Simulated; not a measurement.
## AlRh (Pm-3m): coupling and resistivity against added charge

How do λ and ρ of AlRh (Pm-3m) move with the band filling?

Main program and level: unnamed code; DFT PBEsol, scalar-relativistic, plane waves, PAW; PAW set soft_1.

This is a report of a sequence of runs, with most program output left out.

## (1) Set-up

Symmetry: Pm-3m, No. 221, cubic system. Conventional cell: a = 2.977 Å, b = 2.977 Å, c = 2.977 Å, α = 90.00°, β = 90.00°, γ = 90.00°. Nearest to Al lie 8 Rh at 2.58 Å. Nearest to Rh lie 8 Al at 2.58 Å. Farther neighbours are not listed.

## (2) Relaxation

The structure is brought to rest under this functional.

File input.yaml:

```yaml
crystal:
  lattice:
    - [2.97732247, 0.0, 0.0]
    - [0.0, 2.97732247, 0.0]
    - [0.0, 0.0, 2.97732247]
  atoms:
    - { symbol: Al, position: [0.0, 0.0, 0.0] }
    - { symbol: Rh, position: [0.5, 0.5, 0.5] }
kpoints:
  mp_grid: { grid: [10, 10, 10] }
hamiltonian:
  xc: pbesol
  pseudopotentials: { kind: paw, paw: { folder: soft_1 }, xc_functional: pbe }
scf:
  occupations: { method: gaussian, width: 0.1 }
output:
  forces: true
  stress: true
  eigenvalues: true
  write_density: true
  write_potential: true
  elf: true
  volumetric_format: npy
relax:
  adjacent_minimum: "off"
  f_tol: 0.005
  max_steps: 80
  cell: { stress_tol: 0.05 }
```

On the command line:

```console
dft run input.yaml --threads 4 --pin off --max-ram 12288MiB --backend cpu --events-out ev --progress --plain --runs-dir out
```

It took 1.5 s on 4 threads of Intel Xeon Platinum 8375C at 2.90GHz (Ice Lake), shared host; peak memory 0.43 GiB; 4.3 s of CPU time.

Step by step:

```tsv
step	energy less that of the first step (eV)	largest force component (eV/Å)	pressure (GPa)	volume (Å³)
1	0.0000	0.0000	-1.21	26.39
2	-0.0006	0.0000	0.21	26.22
3	-0.0006	0.0000	0.00	26.24
4	-0.0006	0.0000	0.00	26.24
```

The log counts 1 steps on a newly chosen plane-wave basis, not all of them marked here; energy and pressure can jump at such steps.

```tsv
conventional cell, symmetrised	before	after	change
a (Å)	2.977	2.972	-0.2 %
b (Å)	2.977	2.972	-0.2 %
c (Å)	2.977	2.972	-0.2 %
volume (Å³/atom)	13.20	13.12	-0.6 %
```

Final coordinates:

```xyz
2
Lattice="2.9716 0.0000 0.0000 0.0000 2.9716 0.0000 0.0000 0.0000 2.9716" Properties=species:S:1:pos:R:3 pbc="T T T"
Al    0.0000    0.0000    0.0000
Rh    1.4858    1.4858    1.4858
```

This step gave:

- pressure: -0.002560 GPa
- volume per atom: 13.12 Å³/atom
- metallic on mesh: yes
- gap on the k-mesh: 0 eV

Valence density in the ac plane at fractional y = 0.500, with atoms of Rh within 0.2 Å of it. It is the smooth field of the valence electrons, not physical close to the nuclei.

Ten even steps from '0' (0 e/Å³) to '9' (14 e/Å³):
```
000000000000000
000000000000000
000000000000000
000000122100000
000002344320000
000013677631000
000024799742000
000024799742000
000013677631000
000002344320000
000000122100000
000000000000000
000000000000000
000000000000000
000000000000000
```
Columns run along a (3.0 Å), rows up along c (3.0 Å). Atoms in or near the plane, at fractional coordinates: Rh at (0.50, 0.50).

Electrostatic potential energy in the ac plane at fractional y = 0.500, with atoms of Rh within 0.2 Å of it. With pseudopotentials it is smooth inside the atoms' cores, unlike the true potential.

Values in eV, 15 rows by 15 columns:
```
 17  17  17  17  17  17  17  16  16  17  17  17  17  17  17
 17  17  17  17  16  15  13  12  12  13  15  16  17  17  17
 18  17  17  15  13   8   1  -4  -4   1   8  13  15  17  17
 18  17  16  13   5  -9 -21 -28 -28 -21  -9   5  13  16  17
 18  17  15   8  -9 -27 -40 -47 -47 -40 -27  -9   8  15  17
 18  17  13   1 -21 -40 -53 -61 -61 -53 -40 -21   1  13  17
 18  16  12  -4 -28 -47 -61 -61 -61 -61 -47 -28  -4  12  16
 18  16  12  -4 -28 -47 -61 -61 -61 -61 -47 -28  -4  12  16
 18  17  13   1 -21 -40 -53 -61 -61 -53 -40 -21   1  13  17
 18  17  15   8  -9 -27 -40 -47 -47 -40 -27  -9   8  15  17
 18  17  16  13   5  -9 -21 -28 -28 -21  -9   5  13  16  17
 18  17  17  15  13   8   1  -4  -4   1   8  13  15  17  17
 17  17  17  17  16  15  13  12  12  13  15  16  17  17  17
 17  17  17  17  17  17  17  16  16  17  17  17  17  17  17
 17  17  17  18  18  18  18  18  18  18  18  18  18  17  17
```
Columns run along a (3.0 Å; values clipped at the 3rd and 97th percentile), rows up along c (3.0 Å). Atoms in or near the plane, at fractional coordinates: Rh at (0.50, 0.50).

ELF in the ac plane at fractional y = 0.500, with atoms of Rh within 0.2 Å of it. It is the smooth field of the valence electrons, not physical close to the nuclei.

Ten even steps from '_' (0.21) to '@' (0.75):
```
--------::............::------
----::::..____________..::::--
----::..__............__..::--
--::..__..--==++++==--..__..::
::..__..--**########**--..__..
::..__..==##%%@@@@%%##==..__..
::..__..++##@@@@@@@@##++..__..
::..__..++##@@@@@@@@##++..__..
::..__..==##%%@@@@%%##==..__..
::..__..--**########**--..__..
--::..__..--==++++==--..__..::
----::..__............__..::--
----::::..____________..::::--
--------::............::------
----------::::::::::::--------
```
Columns run along a (3.0 Å), rows up along c (3.0 Å). Atoms in or near the plane, at fractional coordinates: Rh at (0.50, 0.50).

The largest force is now zero by symmetry and the largest stress component 0.0026 GPa, small enough for phonons.

## (3) Electron–phonon run: q 2×2×2, k 8×8×8, scattering 12×12×12

Phonons, couplings and the Boltzmann equation in one run.

File input.yaml:

```yaml
crystal:
  lattice:
    - [2.9716264941, 0.0, 0.0]
    - [0.0, 2.9716264941, 0.0]
    - [0.0, 0.0, 2.9716264941]
  atoms:
    - { symbol: Al, position: [0.0, 0.0, 0.0] }
    - { symbol: Rh, position: [0.5, 0.5, 0.5] }
kpoints:
  mp_grid: { grid: [8, 8, 8] }
hamiltonian:
  xc: pbesol
  pseudopotentials: { kind: paw, paw: { folder: soft_1 }, xc_functional: pbe }
scf:
  occupations: { method: methfessel_paxton, width: 0.2 }
output:
  eigenvalues: true
phonons:
  method: dfpt
  qmesh: [2, 2, 2]
  temperatures: { t_max: 1000, t_step: 50 }
  qpath:
    path:
      - [[0.0, 0.0, 0.0], [0.0, 0.5, 0.0], [0.5, 0.5, 0.0], [0.0, 0.0, 0.0], [0.5, 0.5, 0.5], [0.0, 0.5, 0.0]]
      - [[0.5, 0.5, 0.5], [0.5, 0.5, 0.0]]
    npoints: 10
  electrical_resistivity:
    mesh: [12, 12, 12]
    temperatures: [20.0, 50.0, 77.0, 100.0, 150.0, 200.0, 300.0, 400.0, 600.0, 800.0]
```

Wall time 15 s (4 threads); peak memory 0.62 GiB; 51 s of CPU time.

This step gave:

* zero point energy: 0.08777 eV/cell
* share of imaginary modes in the plain interpolation between solved wavevectors: 0
* highest frequency, solved or plainly interpolated: 385.1 cm⁻¹
* Debye temperature (second moment): 465 K
* resistivity at 300 K: 5.975 μΩ cm
* coupling constant λ: 0.1155
* density of states at the Fermi level: 0.2331 states/eV a spin and cell
* log mean phonon energy ħω_log: 21.03 meV
* transport coupling constant λ_tr: 0.113, 0.113, 0.113 (xx, yy, zz)
* Drude plasma energy: 4.389, 4.389, 4.389 eV (xx, yy, zz)
* resistivity times mean free path: 18.88, 18.88, 18.88 × 10⁻¹⁶ Ω m² (xx, yy, zz)
* second-moment phonon energy ħω₂: 24.47 meV, from the broadened α²F curve
* coupling λ by branch: 0.0555, 0.0188, 0.0196, 0.00425, 0.00585, 0.0115 (branches by rank of frequency)

Solved on the 2×2×2 mesh alone; all other wavevectors are interpolated. The phonon branches at the labelled points (cm⁻¹):

```tsv
point	branch 1	branch 2	branch 3	branch 4	branch 5	branch 6
Γ	0	0	0	288	288	288
halfway	96	96	161	285	285	338
X	138	138	220	281	281	385
halfway	144	161	188	270	316	360
M	150	167	167	258	340	340
halfway	121	133	181	278	312	336
Γ	0	0	0	288	288	288
halfway	154	154	172	310	319	319
R	199	199	199	334	334	334
halfway	157	178	183	298	316	347
X	138	138	220	281	281	385
jump to R	199	199	199	334	334	334
halfway	176	184	184	298	336	336
M	150	167	167	258	340	340
```

The Eliashberg function α²F has structure finer than the step of the table below, so its rows give means over 1 meV, whole bins alone (the curve runs from 0.187 to 47.6 meV). Peaks (meV: height): α²F 18.8: 0.164, 22.6: 0.136, 35.6: 0.0646, 42.7: 0.0517; α²F tr 18.5: 0.124, 22.6: 0.14, 35.6: 0.0528, 43.5: 0.0629.

Table of Eliashberg function α²F by phonon energy; means over each step:

```tsv
phonon energy (meV)	α²F	α²F tr
2	0	0
3	5.2e-5	0
4	1.6e-4	4.0e-5
5	5.8e-4	2.0e-4
6	0.00134	4.6e-4
7	0.00244	7.8e-4
8	0.00383	0.00132
9	0.00505	0.00202
10	0.00609	0.00299
11	0.00753	0.00437
12	0.00943	0.00627
13	0.0123	0.00961
14	0.0153	0.0141
15	0.0181	0.0203
16	0.0237	0.0332
17	0.0448	0.0688
18	0.104	0.111
19	0.156	0.120
20	0.133	0.104
21	0.108	0.0789
22	0.100	0.0942
23	0.0955	0.102
24	0.0243	0.0267
25	0.00405	0.00841
26	0.00173	0.00402
27	2.9e-4	7.7e-4
28	0	0
29	0	0
30	0	0
31	0	0
32	3.9e-4	2.8e-4
33	0.00423	0.00357
34	0.00993	0.0129
35	0.0243	0.0322
36	0.0443	0.0375
37	0.0343	0.0348
38	0.0293	0.0336
39	0.0311	0.0352
40	0.0283	0.0295
41	0.0337	0.0337
42	0.0417	0.0445
43	0.0472	0.0603
44	0.0399	0.0618
45	0.0315	0.0575
46	0.0219	0.0492
47	0.0107	0.0302
```

Resistivity, by row:

```tsv
T (K)	ρ_xx (μΩ cm)	ρ_yy	ρ_zz	ρ by Ziman's lowest order, mean	ρ by relaxation times, mean	within 2 % of the coarser mesh
20	0.001328	0.001328	0.001328	0.00336	0.002078	no
50	0.1268	0.1268	0.1268	0.2332	0.1358	no
77	0.5292	0.5292	0.5292	0.7657	0.5106	no
100	1.019	1.019	1.019	1.325	0.951	no
150	2.251	2.251	2.251	2.64	2.071	no
200	3.521	3.521	3.521	3.973	3.239	no
300	5.975	5.975	5.975	6.621	5.506	no
400	8.334	8.334	8.334	9.347	7.687	no
600	12.89	12.89	12.89	15.48	11.89	no
800	17.24	17.24	17.24	22.69	15.88	no
```

Some points of the scattering mesh along the symmetry lines, up to three branches each (those of largest λ), at most 39 rows; the frequencies are those of the scattering step, which can differ from the solved and plainly interpolated ones; single rows converge slowly. Mode couplings:

```tsv
q1	q2	q3	branch	ħω (meV)	λ_q	half width (meV)
0	0.3333	0	1	14.69	0.00463	7.32e-4
0	0.3333	0	2	14.69	0.00463	7.32e-4
0	0.3333	0	6	44.85	0.0828	0.122
0.1667	0.5	0	2	18.82	0.0458	0.0119
0.1667	0.5	0	3	24.94	0.00853	0.00389
0.1667	0.5	0	6	46.12	0.0281	0.0438
0.5	0.5	0	2	20.68	0.039	0.0122
0.5	0.5	0	3	20.68	0.039	0.0122
0.5	0.5	0	5	42.14	0.00677	0.0088
0.1667	0.1667	0	2	12.31	0.0259	0.00288
0.1667	0.1667	0	3	18	0.0781	0.0185
0.1667	0.1667	0	5	37.18	0.0476	0.0481
0.25	0.25	0.25	3	21.31	0.0096	0.00319
0.25	0.25	0.25	5	39.54	0.00155	0.00178
0.25	0.25	0.25	6	39.54	0.00155	0.00178
0.4167	0.5	0.4167	1	23.75	0.00116	4.79e-4
0.4167	0.5	0.4167	2	24.23	6.58e-5	2.83e-5
0.4167	0.5	0.4167	3	24.44	8.32e-4	3.64e-4
0.0833	0.5	0.0833	1	17.46	0.0138	0.00308
0.0833	0.5	0.0833	3	25.91	0.00686	0.00337
0.0833	0.5	0.0833	6	46.9	0.0114	0.0183
0.5	0.5	0.3333	1	23.32	0.172	0.0684
0.5	0.5	0.3333	2	23.77	0.0113	0.00469
0.5	0.5	0.3333	3	23.77	0.0113	0.00469
0.5	0.5	0	2	20.68	0.039	0.0122
0.5	0.5	0	3	20.68	0.039	0.0122
0.5	0.5	0	5	42.14	0.00677	0.0088
```

Largest shares of lambda; single rows converge slowly. Strongest modes:

```tsv
q1	q2	q3	star	branch	ħω (meV)	λ_q	half width (meV)
0.1667	0.3333	0.4167	48	1	19.33	0.1485	0.04062
0.1667	0.4167	0.4167	24	1	19.83	0.207	0.05959
0.25	0.4167	-0.5	24	1	21.32	0.193	0.06425
0.1667	0.3333	-0.5	24	1	19.33	0.1797	0.04917
0.1667	0.4167	-0.5	24	1	19.96	0.1775	0.05178
0.25	0.3333	0.4167	48	1	20.48	0.08872	0.02723
0.08333	0.3333	0.4167	48	1	18.4	0.08827	0.02187
0.1667	0.25	0.4167	48	1	18.63	0.08336	0.02119
```

300 K. The cumulative share of the conductivity, along x by mean free path:

```tsv
mean free path (nm)	cumulative share of the conductivity, along x
7.08	0.00401
7.94	0.0143
8.91	0.0199
10	0.0393
11.2	0.0480
12.6	0.0736
14.1	0.0882
15.8	0.103
17.8	0.139
19.9	0.188
22.4	0.239
25.1	0.244
28.2	0.252
31.6	0.262
35.5	0.291
39.8	0.309
44.7	0.391
50.1	0.601
56.2	0.641
63.1	0.733
70.8	0.884
```

Resistivity by mesh:

```tsv
mesh	T (K)	mean rho (μΩ cm)
12x12x12	20	0.001328
12x12x12	300	5.975
12x12x12	800	17.24
6x6x6	20	0.001576
6x6x6	300	10.48
6x6x6	800	29.46
3x3x3	20	2.68e-4
3x3x3	300	5.425
3x3x3	800	14.68
```

Harmonic. Thermo, by row:

```tsv
T (K)	F_vib (meV/atom)	S (J/mol-atom/K)	C_V (J/mol-atom/K)
0	43.88	0	0
50	43.76	1.041	3.211
100	42.1	5.767	11.13
150	37.65	11.39	16.47
200	30.37	16.58	19.46
250	20.58	21.12	21.18
300	8.58	25.08	22.22
350	-5.34	28.56	22.89
400	-20.95	31.65	23.35
450	-38.09	34.42	23.67
500	-56.58	36.93	23.9
550	-76.32	39.21	24.08
600	-97.19	41.31	24.21
650	-119.1	43.26	24.32
700	-142	45.06	24.4
750	-165.8	46.75	24.47
800	-190.4	48.33	24.53
850	-215.9	49.82	24.57
900	-242.1	51.22	24.61
950	-268.9	52.55	24.65
1000	-296.5	53.82	24.68
```

No LO-TO term; unit eigenvectors of the mass-weighted matrix. Modes at Γ, with each element's share of the kinetic energy:

```tsv
mode	frequency (cm⁻¹)	symmetry	Al %	Rh %
1	0.0	T1u	21	79
2	0.0	T1u	21	79
3	0.0	T1u	21	79
4	288.4	T1u	79	21
5	288.4	T1u	79	21
6	288.4	T1u	79	21
```

Displacements in mode 4 (288.4 cm⁻¹), the largest set to 1:
```
Al1  0.00 -0.01  1.00
Rh2  0.00  0.00 -0.26
```

By its own test the run is not converged in the mesh. λ = 0.116 and 5.97 μΩ cm at 300 K. The run's own test puts 75 % between its two finest meshes on the component of the resistivity at 300 K that moves most, so it is not converged. By the run's own test λ moves by 16 % between its two finest scattering meshes.

## (4) Coupling and resistivity: 0.2 holes added a cell on a uniform background

Added charge moves the Fermi level through the bands.

Edit input.yaml of step 3 so:

```diff
@@ -8,2 +8,3 @@
     - { symbol: Rh, position: [0.5, 0.5, 0.5] }
+total_charge: 0.2
 kpoints:
```

Elapsed: 14 s, on 4 threads; peak memory 0.61 GiB; 47 s of CPU time.

Numbers from this step:

| Quantity | Value |
| --- | --- |
| zero point energy | 0.09005 eV/cell |
| highest frequency, solved or plainly interpolated | 418.5 cm⁻¹ |
| Debye temperature (second moment) | 478 K |
| resistivity at 300 K | 3.889 μΩ cm |
| coupling constant λ | 0.05513 |
| density of states at the Fermi level | 0.2453 states/eV a spin and cell |
| log mean phonon energy ħω_log | 24.9 meV |
| transport coupling constant λ_tr | 0.07819, 0.07819, 0.07819 (xx, yy, zz) |
| Drude plasma energy | 4.339, 4.339, 4.339 eV (xx, yy, zz) |
| resistivity times mean free path | 25.57, 25.57, 25.57 × 10⁻¹⁶ Ω m² (xx, yy, zz) |
| second-moment phonon energy ħω₂ | 31.58 meV, from the broadened α²F curve |
| coupling λ by branch | 0.015, 0.0105, 0.00662, 0.00117, 0.00627, 0.0155 (branches by rank of frequency) |

The Eliashberg function α²F has structure finer than the step of the table below, so its rows give means over 1 meV, whole bins alone (the curve runs from 0.203 to 51.7 meV). Peaks (meV: height): α²F 18.4: 0.0709, 22.9: 0.0316, 38.3: 0.0718, 48.0: 0.0737; α²F tr 18.8: 0.0832, 22.9: 0.127, 48.0: 0.0433.

The Eliashberg function α²F by phonon energy; means over each step:

```tsv
phonon energy (meV)	α²F	α²F tr
2	0	0
3	2.8e-6	2.6e-5
4	9.5e-5	1.1e-4
5	3.0e-4	3.9e-4
6	7.8e-4	0.00117
7	0.00136	0.00220
8	0.00208	0.00331
9	0.00261	0.00400
10	0.00304	0.00437
11	0.00360	0.00502
12	0.00435	0.00571
13	0.00539	0.00671
14	0.00770	0.00931
15	0.0124	0.0148
16	0.0214	0.0256
17	0.0305	0.0389
18	0.0545	0.0658
19	0.0413	0.0780
20	0.0213	0.0536
21	0.0145	0.0379
22	0.0170	0.0567
23	0.0236	0.0878
24	0.00753	0.0181
25	0.00280	0.00574
26	0.00112	0.00255
27	9.0e-5	1.9e-4
28	0	0
29	0	0
30	0	0
31	0	0
32	0	0
33	1.9e-4	4.5e-4
34	0.00123	0.00278
35	0.00373	0.00709
36	0.0143	0.0187
37	0.0272	0.0168
38	0.0563	0.0177
39	0.0273	0.0198
40	0.0150	0.0247
41	0.0110	0.0214
42	0.0109	0.0188
43	0.0131	0.0208
44	0.0188	0.0315
45	0.0282	0.0358
46	0.0411	0.0393
47	0.0559	0.0418
48	0.0692	0.0428
49	0.0560	0.0402
50	0.0344	0.0358
51	0.0183	0.0209
```

By its own test the run is not converged in the mesh. λ = 0.0551 and 3.89 μΩ cm at 300 K, against 0.116 and 5.97 in the neutral cell (-52.3 % and -34.9 %). N(E_F) moves by +5.2 % and the coupling-weighted phonon energy by +29.1 %; λ goes as N/ω², which would give -36.8 % if the matrix elements stayed. The run's own test puts 78 % between its two finest meshes on the component of the resistivity at 300 K that moves most, more than that change; on the next coarser mesh the mean ρ changes by -33.8 % between the two runs, against -34.9 % on the finest.

## (5) Electron–phonon run: 0.2 electrons added a cell on a uniform background

Edit input.yaml of step 4 so:

```diff
@@ -8,3 +8,3 @@
     - { symbol: Rh, position: [0.5, 0.5, 0.5] }
-total_charge: 0.2
+total_charge: -0.2
 kpoints:
```

The job ended after 16 s (4 threads; peak memory 0.63 GiB; 53 s of CPU time).

This step gave:

```yaml
zero_point_energy: 0.08496 eV/cell
highest_frequency_solved_or_plainly_interpolated: 374.3 cm⁻¹
debye_temperature_second_moment: 453 K
resistivity_at_300_k: 16.42 μΩ cm
coupling_constant_lambda: 0.4778
density_of_states_at_the_fermi_level: 0.92 states/eV a spin and cell
log_mean_phonon_energy_omega_log: 17.86 meV
transport_coupling_constant_lambda_tr: 0.5717, 0.5717, 0.5717 (xx, yy, zz)
drude_plasma_energy: 5.118, 5.118, 5.118 eV (xx, yy, zz)
resistivity_times_mean_free_path: 10.39, 10.39, 10.39 × 10⁻¹⁶ Ω m² (xx, yy, zz)
second_moment_phonon_energy_omega: 21.8 meV, from the broadened α²F curve
coupling_lambda_by_branch: 0.187, 0.145, 0.0769, 0.0102, 0.0228, 0.0367 (branches by rank of frequency)
```

The Eliashberg function α²F has structure finer than the step of the table below, so its rows give means over 1 meV, whole bins alone (the curve runs from 0.181 to 46.2 meV). Peaks (meV: height): α²F 16.9: 0.462, 20.8: 0.964, 35.4: 0.219; α²F tr 16.9: 0.753, 20.8: 1.02, 41.5: 0.270.

Table of Eliashberg function α²F by phonon energy; means over each step:

```tsv
phonon energy (meV)	α²F	α²F tr
2	7.6e-5	3.2e-5
3	3.6e-4	1.9e-4
4	0.00124	6.4e-4
5	0.00465	0.00233
6	0.0130	0.00656
7	0.0254	0.0131
8	0.0402	0.0217
9	0.0514	0.0306
10	0.0623	0.0415
11	0.0741	0.0544
12	0.0868	0.0715
13	0.105	0.100
14	0.128	0.145
15	0.177	0.237
16	0.330	0.507
17	0.451	0.716
18	0.370	0.517
19	0.336	0.403
20	0.358	0.402
21	0.503	0.560
22	0.146	0.189
23	0.0460	0.0790
24	0.0144	0.0312
25	0.00654	0.0163
26	0.00329	0.00873
27	3.9e-4	9.9e-4
28	0	0
29	0	0
30	0	0
31	0	0
32	9.5e-4	0.00301
33	0.00463	0.0119
34	0.0157	0.0350
35	0.123	0.134
36	0.138	0.127
37	0.116	0.129
38	0.103	0.128
39	0.0897	0.116
40	0.117	0.145
41	0.154	0.230
42	0.134	0.208
43	0.120	0.145
44	0.119	0.127
45	0.105	0.107
```

Resistivity, by row:

```tsv
T (K)	ρ_xx (μΩ cm)	ρ_yy	ρ_zz	ρ by Ziman's lowest order, mean	ρ by relaxation times, mean	within 2 % of the coarser mesh
20	0.004099	0.004099	0.004099	0.03475	0.005031	no
50	0.532	0.532	0.532	1.382	0.5372	no
77	2.036	2.036	2.036	3.808	1.974	no
100	3.661	3.661	3.661	6.049	3.509	no
150	7.353	7.353	7.353	10.78	6.994	no
200	10.75	10.75	10.75	15.16	10.19	no
300	16.42	16.42	16.42	23.13	15.48	no
400	21.07	21.07	21.07	30.48	19.77	no
600	28.77	28.77	28.77	44.11	26.78	no
800	35.18	35.18	35.18	56.78	32.55	no
```

By its own test the run is not converged in the mesh. λ = 0.478 and 16.4 μΩ cm at 300 K, against 0.116 and 5.97 in the neutral cell (+313.7 % and +174.8 %). N(E_F) moves by +294.7 % and the coupling-weighted phonon energy by -10.9 %; λ goes as N/ω², which would give +397.3 % if the matrix elements stayed. The run's own test puts 37 % between its two finest meshes on the component of the resistivity at 300 K that moves most. By the run's own test λ moves by 19 % between its two finest scattering meshes.

(Part 1 of 2 ends here.)

[Logs are printed without paths, hosts, clocks, repeated set-up lines and the standing remarks that a program may print on its own settings, such as how far it seeks lower states.]

[Hosts, paths, dates, database ids (printed as entryN), source tags and the programs' standing remarks are cut or masked in the printed files.]
